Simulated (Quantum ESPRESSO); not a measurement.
# Simulated XPS, UPS and emission spectra of CsSnI3, part 2 of 17

Wanted: projected DOS of CsSnI3, weighted into photoemission and X-ray emission spectra, at several levels of theory.

Quantum ESPRESSO 7.5; DFT, PBE, plane waves, ultrasoft GBRV pseudopotentials, scalar-relativistic (the session's first sound run).

So far. Step 2 (The base run: self-consistent run): At this level the gap is 0.30 eV on the k-mesh of the self-consistent run, which can miss the band edges.

The database entry behind the starting cell lists a temperature of 500 K, so it need not match the best structure at ambient conditions.

### 3. The base run: levels for the DOS

The levels for the density of states are solved on the fixed potential, without another SCF cycle.

Contents of nscf.in:

```
&control
  calculation = 'nscf'
  prefix = 'pes'
  outdir = './tmp'
  pseudo_dir = './pp'
  verbosity = 'high'
/
&system
  ibrav = 0
  nat = 5
  ntyp = 3
  ecutwfc = 40.0
  ecutrho = 200.0
  occupations = 'smearing'
  nbnd = 36
  smearing = 'fd'
  degauss = 0.00147
/
&electrons
  conv_thr = 3e-08
  mixing_beta = 0.5
  electron_maxstep = 120
  diago_full_acc = .true.
/
ATOMIC_SPECIES
Cs 132.9055 cs_pbe_v1.uspp.F.UPF
I 126.9045 i_pbe_v1.uspp.F.UPF
Sn 118.7100 sn_pbe_v1.4.uspp.F.UPF
CELL_PARAMETERS angstrom
 6.205700000 0.000000000 0.000000000
 0.000000000 6.205700000 0.000000000
 0.000000000 0.000000000 6.205700000
ATOMIC_POSITIONS crystal
Cs 0.000000000 0.000000000 0.000000000
I 0.500000000 0.500000000 0.000000000
I 0.500000000 0.000000000 0.500000000
I 0.000000000 0.500000000 0.500000000
Sn 0.500000000 0.500000000 0.500000000
K_POINTS automatic
6 6 6 0 0 0
```

Command:

```bash
OMP_NUM_THREADS=1 mpirun -n 4 pw.x -nk 4 -in nscf.in > nscf.out
```

The log of the run:

```text
[banner, memory and clock lines left out]
Program PWSCF v.7.5 starts

          URL

     Atomic positions and unit cell read from directory:
     ./tmp/pes.save/

     Message from routine setup:
     using ibrav=0 with symmetry is DISCOURAGED, use correct ibrav instead

     G-vector sticks info

     bravais-lattice index     =            0
     lattice parameter (alat)  =      11.7271  a.u.
     unit-cell volume          =    1612.7570 (a.u.)^3
     number of atoms/cell      =            5
     number of atomic types    =            3
     number of electrons       =        44.00
     number of Kohn-Sham states=           36
     kinetic-energy cutoff     =      40.0000  Ry
     charge density cutoff     =     200.0000  Ry
     Exchange-correlation=  SLA  PW   PBX  PBC
                           (   1   4   3   4   0   0   0)

     celldm(1)=  11.727073  celldm(2)=   0.000000  celldm(3)=   0.000000
     celldm(4)=   0.000000  celldm(5)=   0.000000  celldm(6)=   0.000000

     crystal axes: (cart. coord. in units of alat)
               a(1) = (   1.000000   0.000000   0.000000 )
               a(2) = (   0.000000   1.000000   0.000000 )
               a(3) = (   0.000000   0.000000   1.000000 )

     reciprocal axes: (cart. coord. in units 2 pi/alat)
               b(1) = (  1.000000  0.000000  0.000000 )
               b(2) = (  0.000000  1.000000  0.000000 )
               b(3) = (  0.000000  0.000000  1.000000 )

     PseudoPot. # 1 for Cs read from file:
     ./pp/cs_pbe_v1.uspp.F.UPF
     Pseudo is Ultrasoft + core correction, Zval =  9.0
     Generated by new atomic code, or converted to UPF format
     Using radial grid of  905 points,  6 beta functions with:
                l(1) =   0
                l(2) =   0
                l(3) =   1
                l(4) =   1
                l(5) =   2
                l(6) =   2
     Q(r) pseudized with  6 coefficients,  rinner =    1.500   1.500   1.500
                                                       1.500   1.500

     PseudoPot. # 2 for I  read from file:
     ./pp/i_pbe_v1.uspp.F.UPF
     Pseudo is Ultrasoft + core correction, Zval =  7.0
     Generated by new atomic code, or converted to UPF format
     Using radial grid of  893 points,  6 beta functions with:
                l(1) =   0
                l(2) =   0
                l(3) =   1
                l(4) =   1
                l(5) =   2
                l(6) =   2
     Q(r) pseudized with  8 coefficients,  rinner =    1.500   1.500   1.500
                                                       1.500   1.500

     PseudoPot. # 3 for Sn read from file:
     ./pp/sn_pbe_v1.4.uspp.F.UPF
     Pseudo is Ultrasoft + core correction, Zval = 14.0
     Generated by new atomic code, or converted to UPF format
     Using radial grid of  891 points,  6 beta functions with:
                l(1) =   0
                l(2) =   0
                l(3) =   1
                l(4) =   1
                l(5) =   2
                l(6) =   2
     Q(r) pseudized with  8 coefficients,  rinner =    1.350   1.350   1.350
                                                       1.350   1.350

     atomic species   valence    mass     pseudopotential
     Cs                9.00   132.90550     Cs( 1.00)
     I                 7.00   126.90450     I ( 1.00)
     Sn               14.00   118.71000     Sn( 1.00)

     48 Sym. Ops., with inversion, found

                                    s                        frac. trans.

      isym =  1     identity

 cryst.   s( 1) = (     1          0          0      )
                  (     0          1          0      )
                  (     0          0          1      )

 cart.    s( 1) = (  1.0000000  0.0000000  0.0000000 )
                  (  0.0000000  1.0000000  0.0000000 )
                  (  0.0000000  0.0000000  1.0000000 )

      isym =  2     180 deg rotation - cart. axis [0,0,1]

 cryst.   s( 2) = (    -1          0          0      )
                  (     0         -1          0      )
                  (     0          0          1      )

 cart.    s( 2) = ( -1.0000000  0.0000000  0.0000000 )
                  (  0.0000000 -1.0000000  0.0000000 )
                  (  0.0000000  0.0000000  1.0000000 )

      isym =  3     180 deg rotation - cart. axis [0,1,0]

 cryst.   s( 3) = (    -1          0          0      )
                  (     0          1          0      )
                  (     0          0         -1      )

 cart.    s( 3) = ( -1.0000000  0.0000000  0.0000000 )
                  (  0.0000000  1.0000000  0.0000000 )
                  (  0.0000000  0.0000000 -1.0000000 )

      isym =  4     180 deg rotation - cart. axis [1,0,0]

 cryst.   s( 4) = (     1          0          0      )
                  (     0         -1          0      )
                  (     0          0         -1      )

 cart.    s( 4) = (  1.0000000  0.0000000  0.0000000 )
                  (  0.0000000 -1.0000000  0.0000000 )
                  (  0.0000000  0.0000000 -1.0000000 )

      isym =  5     180 deg rotation - cart. axis [1,1,0]

 cryst.   s( 5) = (     0          1          0      )
[...]
cart.    s( 5) = (  0.0000000  1.0000000  0.0000000 )
[...]
isym =  6     180 deg rotation - cart. axis [1,-1,0]

 cryst.   s( 6) = (     0         -1          0      )
[...]
cart.    s( 6) = (  0.0000000 -1.0000000  0.0000000 )
[...]
isym =  7      90 deg rotation - cart. axis [0,0,-1]

 cryst.   s( 7) = (     0         -1          0      )
[...]
cart.    s( 7) = (  0.0000000  1.0000000  0.0000000 )
[...]
isym =  8      90 deg rotation - cart. axis [0,0,1]

 cryst.   s( 8) = (     0          1          0      )
[...]
cart.    s( 8) = (  0.0000000 -1.0000000  0.0000000 )
[...]
isym =  9     180 deg rotation - cart. axis [1,0,1]

 cryst.   s( 9) = (     0          0          1      )
[...]
cart.    s( 9) = (  0.0000000  0.0000000  1.0000000 )
[...]
isym = 10     180 deg rotation - cart. axis [-1,0,1]

 cryst.   s(10) = (     0          0         -1      )
[...]
cart.    s(10) = (  0.0000000  0.0000000 -1.0000000 )
[...]
isym = 11      90 deg rotation - cart. axis [0,1,0]

 cryst.   s(11) = (     0          0         -1      )
[...]
cart.    s(11) = (  0.0000000  0.0000000  1.0000000 )
[...]
isym = 12      90 deg rotation - cart. axis [0,-1,0]

 cryst.   s(12) = (     0          0          1      )
[...]
k(   15) = (   0.1666667   0.3333333  -0.5000000), wk =   0.2222222
        k(   16) = (   0.1666667  -0.5000000  -0.5000000), wk =   0.0555556
[...]
cryst. coord.
[...]
k(   13) = (   0.1666667   0.1666667  -0.5000000), wk =   0.1111111
        k(   14) = (   0.1666667   0.3333333   0.3333333), wk =   0.2222222
        k(   15) = (   0.1666667   0.3333333  -0.5000000), wk =   0.2222222
        k(   16) = (   0.1666667  -0.5000000  -0.5000000), wk =   0.0555556
        k(   17) = (   0.3333333   0.3333333   0.3333333), wk =   0.0740741
        k(   18) = (   0.3333333   0.3333333  -0.5000000), wk =   0.1111111
        k(   19) = (   0.3333333  -0.5000000  -0.5000000), wk =   0.0555556
        k(   20) = (  -0.5000000  -0.5000000  -0.5000000), wk =   0.0092593

     Dense  grid:    76957 G-vectors     FFT dimensions: (  54,  54,  54)

     Smooth grid:    55179 G-vectors     FFT dimensions: (  48,  48,  48)

     Dynamical RAM for                 wfc:       3.78 MB

     Dynamical RAM for     wfc (w. buffer):       3.78 MB

     Dynamical RAM for           str. fact:       3.52 MB

     Dynamical RAM for           local pot:       0.00 MB

     Dynamical RAM for          nlocal pot:       9.46 MB

     Dynamical RAM for                qrad:       3.41 MB

     Dynamical RAM for          rho,v,vnew:       7.13 MB

     Dynamical RAM for           G-vectors:       4.82 MB

     Dynamical RAM for          h,s,v(r/c):       0.24 MB

     Dynamical RAM for          <psi|beta>:       0.05 MB

     Dynamical RAM for                 psi:       7.57 MB

     Dynamical RAM for                hpsi:       7.57 MB

     Dynamical RAM for                spsi:       7.57 MB

     Dynamical RAM for      wfcinit/wfcrot:       7.60 MB

     Dynamical RAM for           addusdens:      56.36 MB

     Check: negative core charge=   -0.000003

     The potential is recalculated from file :
     ./tmp/pes.save/charge-density

     Starting wfcs are   34 randomized atomic wfcs +    2 random wfcs

     Band Structure Calculation
     Davidson diagonalization with overlap

     Computing kpt #:     1  of     5 on this pool

     Computing kpt #:     2  of     5 on this pool

     Computing kpt #:     3  of     5 on this pool

     Computing kpt #:     4  of     5 on this pool

     Computing kpt #:     5  of     5 on this pool

     ethr =  6.82E-11,  avg # of iterations = 59.5

     End of band structure calculation

          k = 0.0000 0.0000 0.0000 (  6931 PWs)   bands (ev):

   -18.0442 -17.8712 -17.8712 -17.8523 -17.8523 -17.8523  -9.0083  -8.2843
    -8.2843  -4.8347  -4.8347  -4.8347  -1.9784  -0.4517  -0.4517  -0.4517
     1.9324   1.9324   1.9324   2.0933   2.0933   2.0933   6.4547   7.3814
     7.3814   7.7120   7.7120   7.7120   8.9635   8.9635   8.9635  10.0543
    10.0543  10.0543  12.2689  12.2689

     occupation numbers
     1.0000   1.0000   1.0000   1.0000   1.0000   1.0000   1.0000   1.0000
     1.0000   1.0000   1.0000   1.0000   1.0000   1.0000   1.0000   1.0000
     1.0000   1.0000   1.0000   1.0000   1.0000   1.0000   0.0000   0.0000
     0.0000   0.0000   0.0000   0.0000   0.0000   0.0000   0.0000   0.0000
     0.0000   0.0000   0.0000   0.0000

          k = 0.0000 0.0000 0.1667 (  6871 PWs)   bands (ev):

   -18.0441 -17.8712 -17.8709 -17.8523 -17.8523 -17.8523  -8.9724  -8.3280
    -8.2835  -4.8330  -4.8330  -4.8297  -2.3130  -0.4250  -0.4250   0.1107
     1.8831   1.8831   1.8899   2.0502   2.0502   2.0679   6.7363   7.5364
     7.6131   7.8041   7.9488   7.9488   7.9851   8.9006   8.9006   9.7284
    10.3054  10.3054  11.6455  12.1331

     occupation numbers
     1.0000   1.0000   1.0000   1.0000   1.0000   1.0000   1.0000   1.0000
     1.0000   1.0000   1.0000   1.0000   1.0000   1.0000   1.0000   1.0000
     1.0000   1.0000   1.0000   1.0000   1.0000   1.0000   0.0000   0.0000
     0.0000   0.0000   0.0000   0.0000   0.0000   0.0000   0.0000   0.0000
     0.0000   0.0000   0.0000   0.0000

          k = 0.0000 0.0000 0.3333 (  6908 PWs)   bands (ev):

[...]
10.4151  10.5208  10.5208  11.5022

     occupation numbers
[...]
0.0000   0.0000   0.0000   0.0000

          k = 0.0000 0.0000-0.5000 (  6920 PWs)   bands (ev):

[...]
9.7072   9.8067   9.8067  11.0010

     occupation numbers
[...]
0.0000   0.0000   0.0000   0.0000

          k = 0.0000 0.1667 0.1667 (  6893 PWs)   bands (ev):

[...]
10.2135  10.4745  11.1460  11.6685

     occupation numbers
[...]
0.0000   0.0000   0.0000   0.0000

          k = 0.0000 0.1667 0.3333 (  6868 PWs)   bands (ev):

[...]
9.9903  10.4770  10.6876  11.2833

     occupation numbers
[...]
0.0000   0.0000   0.0000   0.0000

          k = 0.0000 0.1667-0.5000 (  6888 PWs)   bands (ev):

[...]
9.7318   9.8101  10.2393  10.8640

     occupation numbers
[...]
0.0000   0.0000   0.0000   0.0000

          k = 0.0000 0.3333 0.3333 (  6883 PWs)   bands (ev):

[...]
9.8828  10.6205  10.6786  10.7875

     occupation numbers
[...]
0.0000   0.0000   0.0000   0.0000

          k = 0.0000 0.3333-0.5000 (  6884 PWs)   bands (ev):

[...]
occupation numbers
[...]
k = 0.0000-0.5000-0.5000 (  6872 PWs)   bands (ev):

[...]
occupation numbers
[...]
k = 0.1667 0.1667 0.1667 (  6856 PWs)   bands (ev):

[...]
occupation numbers
[...]
k = 0.1667 0.1667 0.3333 (  6876 PWs)   bands (ev):

[...]
occupation numbers
[...]
k = 0.1667 0.1667-0.5000 (  6882 PWs)   bands (ev):

[...]
occupation numbers
[...]
k = 0.1667 0.3333 0.3333 (  6906 PWs)   bands (ev):

[...]
occupation numbers
[...]
k = 0.1667 0.3333-0.5000 (  6892 PWs)   bands (ev):

[...]
occupation numbers
[...]
k = 0.1667-0.5000-0.5000 (  6928 PWs)   bands (ev):

[...]
occupation numbers
[...]
k = 0.3333 0.3333 0.3333 (  6917 PWs)   bands (ev):

[...]
10.5350  10.5350  10.8215  10.8215

     occupation numbers
[...]
0.0000   0.0000   0.0000   0.0000

          k = 0.3333 0.3333-0.5000 (  6890 PWs)   bands (ev):

[...]
10.5259  10.6511  10.9114  11.1827

     occupation numbers
[...]
0.0000   0.0000   0.0000   0.0000

          k = 0.3333-0.5000-0.5000 (  6912 PWs)   bands (ev):

[...]
10.5085  11.0133  11.1398  11.1744

     occupation numbers
[...]
0.0000   0.0000   0.0000   0.0000

          k =-0.5000-0.5000-0.5000 (  6872 PWs)   bands (ev):

   -18.0431 -17.8692 -17.8692 -17.8526 -17.8526 -17.8526  -8.5058  -8.5058
    -8.5058  -4.8547  -4.8547  -4.8547  -4.2565   0.9884   0.9884   0.9884
     1.7490   1.7490   2.5322   2.5322   2.5322   4.2809   4.5824   4.5824
     4.5824   7.2649   8.2695   8.2695   8.2695   9.4563   9.4563  10.8522
    10.8522  10.8522  11.3024  11.3024

     occupation numbers
     1.0000   1.0000   1.0000   1.0000   1.0000   1.0000   1.0000   1.0000
     1.0000   1.0000   1.0000   1.0000   1.0000   1.0000   1.0000   1.0000
     1.0000   1.0000   1.0000   1.0000   1.0000   0.9991   0.0003   0.0003
     0.0003   0.0000   0.0000   0.0000   0.0000   0.0000   0.0000   0.0000
     0.0000   0.0000   0.0000   0.0000

     the Fermi energy is     4.4206 ev
     (compare with:     4.4210 eV, computed in scf)

     XML data file, pseudopotentials, collected wavefunctions

                                        0.00s GPU  (     321 calls)
```

Run time: 22 s. Hardware: 4 MPI ranks of Arm Neoverse V2, shared host.

(Part 2 of 17 ends here.)

[Logs are printed without paths, hosts, clocks, repeated set-up lines and the standing remarks that a program may print on its own settings, such as how far it seeks lower states.]

[Hosts, paths, dates, database ids (printed as entryN), source tags and the programs' standing remarks are cut or masked in the printed files.]

[Maps of the electrostatic potential energy from the unnamed code leave out the sawtooth potential of an applied field or a dipole correction, so their vacuum need not be flat; work functions include it.]

[Peak lists hold at most the 14 tallest peaks of each spectrum; further lines can be left out.]
